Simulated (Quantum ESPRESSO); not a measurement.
# GaP/InP(110) interfaces, stepped through the in-plane cubic lattice constant, part 3 of 11

What law, if any, do the results for GaP/InP(110) interfaces follow against the in-plane cubic lattice constant?

Quantum ESPRESSO 7.5; plane-wave DFT, LDA, GBRV ultrasoft pseudopotentials.

So far. Step 2 (Variable-cell relaxation, 5.371 Å):  The last row is no step: it is a fresh SCF in the final cell with a new plane-wave basis, +1 meV from the row before.

## (5) Relaxing cell and ions, 5.371 Å

System of this step: InP, held at a = 5.371 Å in the (110) plane. Symmetry: Imm2, No. 44, orthorhombic system. Conventional cell: a = 3.798 Å, b = 4.350 Å, c = 5.371 Å, α = 90.00°, β = 90.00°, γ = 90.00°. Nearest to In lie 4 P at 2.33 to 2.56 Å. Nearest to P lie 4 In at 2.33 to 2.56 Å. Farther neighbours are not listed.

The input, m0.relax.in:

```
&control
  prefix = 'm0.relax'
  outdir = './out'
  pseudo_dir = './pseudo'
  nstep = 70
  forc_conv_thr = 0.0004
  calculation = 'vc-relax'
/
&system
  ibrav = 0
  nat = 4
  ntyp = 2
  ecutwfc = 48
  ecutrho = 240
  occupations = 'smearing'
  smearing = 'fd'
  degauss = 0.002
/
&electrons
  conv_thr = 1e-09
  mixing_beta = 0.4
  electron_maxstep = 120
/
&ions
/
&cell
  cell_dofree = 'z'
  press_conv_thr = 0.4
/
ATOMIC_SPECIES
  In  114.8180  in_lda_v1.4.uspp.F.UPF
  P   30.9738  p_lda_v1.5.uspp.F.UPF
CELL_PARAMETERS angstrom
  5.37100000000000 0.00000000000000 0.00000000000000
  0.00000000000000 3.79787052175295 0.00000000000000
  0.00000000000000 0.00000000000000 4.35046068266800
ATOMIC_POSITIONS crystal
  In  0.000000000000 0.000000000000 0.000000000000
  P   0.250000000000 0.500000000000 0.000000000000
  In  0.500000000000 0.500000000000 0.500000000000
  P   0.750000000000 0.000000000000 0.500000000000
K_POINTS automatic
  3 4 4 0 0 0
```

Started as:

```sh
> OMP_NUM_THREADS=1 mpirun -n 4 pw.x -nk 2 -in m0.relax.in > m0.relax.out
```

Log:

```text
[banner, memory and clock lines left out]
Program PWSCF v.7.5 starts

          URL

     Found identity + ( -0.5000 -0.5000 -0.5000) symmetry
     This is a supercell, fractional translations are disabled
     Message from routine setup:
     using ibrav=0 with symmetry is DISCOURAGED, use correct ibrav instead

     bravais-lattice index     =            0
     lattice parameter (alat)  =      10.1497  a.u.
     unit-cell volume          =     598.8626 (a.u.)^3
     number of atoms/cell      =            4
     number of atomic types    =            2
     number of electrons       =        36.00
     number of Kohn-Sham states=           22
     kinetic-energy cutoff     =      48.0000  Ry
     charge density cutoff     =     240.0000  Ry
     scf convergence threshold =      1.0E-09
     mixing beta               =       0.4000
     number of iterations used =            8  plain     mixing
     energy convergence thresh.=      1.0E-04
     force convergence thresh. =      4.0E-04
     press convergence thresh. =      4.0E-01
     Exchange-correlation=  SLA  PZ   NOGX NOGC
                           (   1   1   0   0   0   0   0)
     nstep                     =           70

     celldm(1)=  10.149719  celldm(2)=   0.000000  celldm(3)=   0.000000
     celldm(4)=   0.000000  celldm(5)=   0.000000  celldm(6)=   0.000000

     crystal axes: (cart. coord. in units of alat)
               a(1) = (   1.000000   0.000000   0.000000 )
               a(2) = (   0.000000   0.707107   0.000000 )
               a(3) = (   0.000000   0.000000   0.809991 )

     reciprocal axes: (cart. coord. in units 2 pi/alat)
               b(1) = (  1.000000  0.000000  0.000000 )
               b(2) = (  0.000000  1.414214  0.000000 )
               b(3) = (  0.000000  0.000000  1.234582 )

     PseudoPot. # 1 for In read from file:
     ./pseudo/in_lda_v1.4.uspp.F.UPF
     Pseudo is Ultrasoft + core correction, Zval = 13.0
     Generated by new atomic code, or converted to UPF format
     Using radial grid of  889 points,  6 beta functions with:
                l(1) =   0
                l(2) =   0
                l(3) =   1
                l(4) =   1
                l(5) =   2
                l(6) =   2
     Q(r) pseudized with  6 coefficients,  rinner =    1.400   1.400   1.400
                                                       1.400   1.400

     PseudoPot. # 2 for P  read from file:
     ./pseudo/p_lda_v1.5.uspp.F.UPF
     Pseudo is Ultrasoft + core correction, Zval =  5.0
     Generated by new atomic code, or converted to UPF format
     Using radial grid of  903 points,  6 beta functions with:
                l(1) =   0
                l(2) =   0
                l(3) =   1
                l(4) =   1
                l(5) =   2
                l(6) =   2
     Q(r) pseudized with  8 coefficients,  rinner =    1.300   1.300   1.300
                                                       1.300   1.300

     atomic species   valence    mass     pseudopotential
     In               13.00   114.81800     In( 1.00)
     P                 5.00    30.97380     P ( 1.00)

      4 Sym. Ops. (no inversion) found

   Cartesian axes

     site n.     atom                  positions (alat units)
         1        In     tau(   1) = (   0.0000000   0.0000000   0.0000000  )
         2        P      tau(   2) = (   0.2500000   0.3535534   0.0000000  )
         3        In     tau(   3) = (   0.5000000   0.3535534   0.4049954  )
         4        P      tau(   4) = (   0.7500000   0.0000000   0.4049954  )

     number of k points=    18  Fermi-Dirac smearing, width (Ry)=  0.0020
                       cart. coord. in units 2pi/alat
        k(    1) = (   0.0000000   0.0000000   0.0000000), wk =   0.0416667
        k(    2) = (   0.0000000   0.0000000   0.3086455), wk =   0.0833333
        k(    3) = (   0.0000000   0.0000000  -0.6172909), wk =   0.0416667
        k(    4) = (   0.0000000   0.3535534   0.0000000), wk =   0.0833333
        k(    5) = (   0.0000000   0.3535534   0.3086455), wk =   0.1666667
        k(    6) = (   0.0000000   0.3535534  -0.6172909), wk =   0.0833333
        k(    7) = (   0.0000000  -0.7071068   0.0000000), wk =   0.0416667
        k(    8) = (   0.0000000  -0.7071068   0.3086455), wk =   0.0833333
        k(    9) = (   0.0000000  -0.7071068  -0.6172909), wk =   0.0416667
        k(   10) = (   0.3333333   0.0000000   0.0000000), wk =   0.0833333
        k(   11) = (   0.3333333   0.0000000   0.3086455), wk =   0.1666667
        k(   12) = (   0.3333333   0.0000000  -0.6172909), wk =   0.0833333
        k(   13) = (   0.3333333   0.3535534   0.0000000), wk =   0.1666667
        k(   14) = (   0.3333333   0.3535534   0.3086455), wk =   0.3333333
        k(   15) = (   0.3333333   0.3535534  -0.6172909), wk =   0.1666667
        k(   16) = (   0.3333333  -0.7071068   0.0000000), wk =   0.0833333
        k(   17) = (   0.3333333  -0.7071068   0.3086455), wk =   0.1666667
        k(   18) = (   0.3333333  -0.7071068  -0.6172909), wk =   0.0833333

     Dense  grid:    37601 G-vectors     FFT dimensions: (  54,  36,  45)

     Smooth grid:    26939 G-vectors     FFT dimensions: (  45,  32,  40)

     Initial potential from superposition of free atoms

     starting charge      32.9997, renormalised to      36.0000
     Starting wfcs are   26 randomized atomic wfcs

     per-process dynamical memory:    48.9 Mb

     Self-consistent Calculation

     iteration #  1     ecut=    48.00 Ry     beta= 0.40
     Davidson diagonalization with overlap
     ethr =  1.00E-02,  avg # of iterations =  3.2

     total energy              =    -296.03424068 Ry
     estimated scf accuracy    <       5.21463194 Ry

     iteration #  2     ecut=    48.00 Ry     beta= 0.40
     Davidson diagonalization with overlap
     ethr =  1.00E-02,  avg # of iterations =  2.0

     total energy              =    -297.34669479 Ry
     estimated scf accuracy    <       0.06278016 Ry

     iteration #  3     ecut=    48.00 Ry     beta= 0.40
     Davidson diagonalization with overlap
     ethr =  1.74E-04,  avg # of iterations =  2.8

     total energy              =    -297.34526087 Ry
     estimated scf accuracy    <       0.01583501 Ry

     iteration #  4     ecut=    48.00 Ry     beta= 0.40
     Davidson diagonalization with overlap
     ethr =  4.40E-05,  avg # of iterations =  2.1

     total energy              =    -297.34661647 Ry
     estimated scf accuracy    <       0.00191642 Ry

     iteration #  5     ecut=    48.00 Ry     beta= 0.40
     Davidson diagonalization with overlap
     ethr =  5.32E-06,  avg # of iterations =  4.2
[...]
ethr =  1.89E-08,  avg # of iterations =  5.0

     total energy              =    -297.37329174 Ry
     estimated scf accuracy    <       0.00000035 Ry

     iteration #  8     ecut=    48.00 Ry     beta= 0.40
     Davidson diagonalization with overlap
     ethr =  9.82E-10,  avg # of iterations =  5.1

     total energy              =    -297.37329151 Ry
     estimated scf accuracy    <       0.00000073 Ry

     iteration #  9     ecut=    48.00 Ry     beta= 0.40
     Davidson diagonalization with overlap
     ethr =  9.82E-10,  avg # of iterations =  2.3

     total energy              =    -297.37329173 Ry
     estimated scf accuracy    <       0.00000003 Ry

     iteration # 10     ecut=    48.00 Ry     beta= 0.40
     Davidson diagonalization with overlap
     ethr =  7.86E-11,  avg # of iterations =  3.8

     total energy              =    -297.37329174 Ry
     estimated scf accuracy    <       0.00000001 Ry

     iteration # 11     ecut=    48.00 Ry     beta= 0.40
     Davidson diagonalization with overlap
     ethr =  3.46E-11,  avg # of iterations =  2.3

     total energy              =    -297.37329174 Ry
     estimated scf accuracy    <          6.6E-10 Ry

     iteration # 12     ecut=    48.00 Ry     beta= 0.40
     Davidson diagonalization with overlap
     ethr =  1.85E-12,  avg # of iterations =  3.3

     total energy              =    -297.37329174 Ry
     estimated scf accuracy    <          2.2E-11 Ry

     iteration # 13     ecut=    48.00 Ry     beta= 0.40
     Davidson diagonalization with overlap
     ethr =  1.00E-13,  avg # of iterations =  3.7

     End of self-consistent calculation

          k = 0.0000 0.0000 0.0000 (  3419 PWs)   bands (ev):

    -6.5217  -6.2480  -6.2367  -6.2356  -6.1439  -6.1170  -6.0611  -6.0492
    -6.0378  -5.9756  -4.1096  -0.9887   2.1993   4.3749   6.1634   7.5374
     8.1703   8.1779   8.6863   8.7354  10.9779  11.6144

          k = 0.0000 0.0000 0.3031 (  3424 PWs)   bands (ev):

    -6.4675  -6.2875  -6.2196  -6.2110  -6.1349  -6.1298  -6.0924  -6.0525
    -6.0346  -5.9908  -3.6780  -1.3116   2.1473   4.0578   5.0732   6.5345
     6.8298   8.3656  10.4131  11.1879  11.3192  12.4716

          k = 0.0000 0.0000-0.6062 (  3394 PWs)   bands (ev):

    -6.3682  -6.3681  -6.1777  -6.1777  -6.1665  -6.1665  -6.0752  -6.0752
    -6.0184  -6.0184  -2.5192  -2.5192   2.9701   2.9701   4.9783   4.9783
     7.4600   7.4601  11.9882  11.9882  13.0929  13.0929

          k = 0.0000 0.3536 0.0000 (  3432 PWs)   bands (ev):

    -6.4897  -6.3343  -6.2184  -6.2004  -6.1681  -6.0865  -6.0825  -6.0519
    -6.0319  -6.0089  -3.4758  -0.8781   2.3470   4.7265   4.8953   5.9352
     7.2311   7.3528   8.7013   9.7839  12.0654  12.2282

          k = 0.0000 0.3536 0.3031 (  3418 PWs)   bands (ev):

    -6.4590  -6.3804  -6.1829  -6.1791  -6.1601  -6.1009  -6.0746  -6.0674
    -6.0192  -6.0143  -3.0816  -1.0469   2.1268   4.5310   4.5563   5.0748
     6.6669   6.7689  10.5622  10.9342  11.2909  12.9043

          k = 0.0000 0.3536-0.6062 (  3422 PWs)   bands (ev):

    -6.4251  -6.4251  -6.1670  -6.1670  -6.1126  -6.1126  -6.0817  -6.0817
    -6.0152  -6.0152  -2.0236  -2.0236   2.6847   2.6847   5.3510   5.3510
     5.9311   5.9311  11.1274  11.1274  11.9484  11.9484

          k = 0.0000-0.7071 0.0000 (  3436 PWs)   bands (ev):

    -6.4450  -6.4450  -6.1880  -6.1880  -6.1509  -6.1509  -6.0531  -6.0531
    -6.0141  -6.0141  -1.9107  -1.9107   3.3134   3.3134   5.3294   5.3294
     6.1489   6.1489   9.9331   9.9331  12.8068  12.8068

          k = 0.0000-0.7071 0.3031 (  3416 PWs)   bands (ev):

    -6.4637  -6.4637  -6.1710  -6.1710  -6.1136  -6.1136  -6.0814  -6.0814
    -5.9929  -5.9929  -1.6443  -1.6443   2.6178   2.6178   5.5000   5.5000
     5.6801   5.6801  10.8137  10.8138  11.2839  11.2839

          k = 0.0000-0.7071-0.6062 (  3448 PWs)   bands (ev):

    -6.4855  -6.4855  -6.1409  -6.1409  -6.1062  -6.1062  -6.0797  -6.0797
    -5.9816  -5.9816  -1.2763  -1.2763   1.7650   1.7650   5.6726   5.6726
     5.7534   5.7534   9.7126   9.7126  10.5013  10.5013

          k = 0.3333 0.0000 0.0000 (  3412 PWs)   bands (ev):

    -6.4621  -6.3229  -6.2086  -6.2044  -6.1487  -6.1185  -6.1110  -6.0716
    -6.0224  -5.9912  -3.5719  -2.1787   3.6504   4.9291   5.9184   6.3735
     6.6575   7.8665   8.9245  10.3806  11.5719  11.8714

          k = 0.3333 0.0000 0.3031 (  3410 PWs)   bands (ev):

    -6.4232  -6.3267  -6.2064  -6.2049  -6.1650  -6.1446  -6.0972  -6.0660
    -6.0167  -5.9939  -3.1950  -2.0389   2.2307   3.5190   5.6675   6.9472
     7.6282   7.8653  10.5648  10.9185  11.6541  12.1094

          k = 0.3333 0.0000-0.6062 (  3430 PWs)   bands (ev):

    -6.3659  -6.3659  -6.1925  -6.1925  -6.1820  -6.1820  -6.0685  -6.0685
    -6.0039  -6.0039  -2.3346  -2.3346   1.7950   1.7950   6.7622   6.7622
     7.5547   7.5547  11.0062  11.0062  13.1101  13.1101

          k = 0.3333 0.3536 0.0000 (  3412 PWs)   bands (ev):

    -6.4584  -6.3828  -6.2000  -6.1975  -6.1808  -6.1390  -6.0662  -6.0399
    -6.0278  -6.0013  -2.9830  -1.7590   2.9730   4.4719   5.3560   5.6559
     6.4819   7.3286   9.5279   9.5806  12.7360  12.9449

          k = 0.3333 0.3536 0.3031 (  3429 PWs)   bands (ev):

    -6.4328  -6.3873  -6.1885  -6.1880  -6.1753  -6.1296  -6.0623  -6.0542
    -6.0245  -6.0176  -2.6348  -1.6208   2.4198   3.5492   4.4555   5.5950
     6.5747   7.1576  11.1986  11.3295  11.8343  12.3717

          k = 0.3333 0.3536-0.6062 (  3434 PWs)   bands (ev):

    -6.4071  -6.4071  -6.1758  -6.1758  -6.1417  -6.1417  -6.0623  -6.0623
    -6.0254  -6.0254  -1.8516  -1.8516   2.0732   2.0732   5.2335   5.2335
     6.5217   6.5217  11.1390  11.1390  13.1757  13.1757

          k = 0.3333-0.7071 0.0000 (  3438 PWs)   bands (ev):

    -6.4649  -6.4649  -6.1849  -6.1849  -6.1829  -6.1829  -6.0205  -6.0205
    -6.0033  -6.0033  -1.7230  -1.7230   2.3051   2.3051   6.2108   6.2108
     6.6816   6.6816   9.2094   9.2094  12.5040  12.5040

          k = 0.3333-0.7071 0.3031 (  3418 PWs)   bands (ev):

    -6.4587  -6.4587  -6.1771  -6.1771  -6.1472  -6.1472  -6.0516  -6.0516
    -5.9978  -5.9978  -1.4770  -1.4770   2.3022   2.3022   4.7448   4.7448
     6.2921   6.2921  10.7069  10.7069  12.2767  12.2767

          k = 0.3333-0.7071-0.6062 (  3432 PWs)   bands (ev):

    -6.4589  -6.4589  -6.1449  -6.1449  -6.1256  -6.1256  -6.0796  -6.0795
    -5.9989  -5.9989  -1.1481  -1.1481   1.9409   1.9409   4.9241   4.9241
     4.9974   4.9974  11.6015  11.6015  12.1652  12.1652

     the Fermi energy is     8.5239 ev

!    total energy              =    -297.37329174 Ry
     estimated scf accuracy    <          2.8E-12 Ry
     smearing contrib. (-TS)   =      -0.00000702 Ry
     internal energy E=F+TS    =    -297.37328472 Ry

     The total energy is F=E-TS. E is the sum of the following terms:
     one-electron contribution =    -100.33789671 Ry
     hartree contribution      =      76.02988013 Ry
     xc contribution           =     -86.49522255 Ry
     ewald contribution        =    -186.57004560 Ry

     convergence has been achieved in  13 iterations

     Forces acting on atoms (cartesian axes, Ry/au):

     atom    1 type  1   force =     0.00020054    0.00000000    0.00000000
     atom    2 type  2   force =    -0.00020121    0.00000000    0.00000000
     atom    3 type  1   force =     0.00020265    0.00000000    0.00000000
     atom    4 type  2   force =    -0.00020198    0.00000000    0.00000000

     Total force =     0.000403     Total SCF correction =     0.000000

     Computing stress (Cartesian axis) and pressure

          total   stress  (Ry/bohr**3)                   (kbar)     P=       60.53
   0.00043826   0.00000000   0.00000000           64.47        0.00        0.00
   0.00000000   0.00078773   0.00000000            0.00      115.88        0.00
   0.00000000   0.00000000   0.00000854            0.00        0.00        1.26

     XML data file, charge density, pseudopotentials, collected wavefunctions

                                        0.00s GPU  (    3043 calls)
```

Wall time 57 s (4 MPI ranks of Arm Neoverse V1, shared host); peak memory 0.37 GiB; 3.8 min of CPU time.

The steps of the relaxation:

```tsv
step	energy less that of the first step (eV)	largest force (eV/Å)	volume (Å³)
1	0.0000	1.8358	88.74
2	-0.2177	0.9989	88.31
3	-0.3190	0.2105	88.31
4	-0.3365	0.0136	88.92
5	-0.3469	0.0782	89.84
6	-0.3491	0.0345	90.29
7	-0.3492	0.0052	90.36
8	-0.3525	0.0052	90.36
```

```tsv
cell as run	before	after	change
a (Å)	5.371	5.371	+0.0 %
b (Å)	3.798	3.798	+0.0 %
c (Å)	4.350	4.430	+1.8 %
volume (Å³/atom)	22.19	22.59	+1.8 %
```

The atoms that moved most (Å, as changes of fractional coordinates times the final cell):

```tsv
atom	dx	dy	dz	length
In3	-0.102	0.000	0.000	0.102
P4	0.102	0.000	0.000	0.102
P2	0.102	0.000	0.000	0.102
In1	-0.102	0.000	0.000	0.102
```

 The last row is no step: it is a fresh SCF in the final cell with a new plane-wave basis, -3 meV from the row before.

Numbers from this step:

| Quantity | Value |
| --- | --- |
| free energy | -4045.9698 eV |
| Fermi energy | 8.524 eV |

[end of part 3 of 11]

[Logs are printed without paths, hosts, clocks, repeated set-up lines and the standing remarks that a program may print on its own settings, such as how far it seeks lower states.]

[Hosts, paths, dates, database ids (printed as entryN), source tags and the programs' standing remarks are cut or masked in the printed files.]

[Maps of the electrostatic potential energy from the unnamed code leave out the sawtooth potential of an applied field or a dipole correction, so their vacuum need not be flat; planar profiles and work functions include it.]
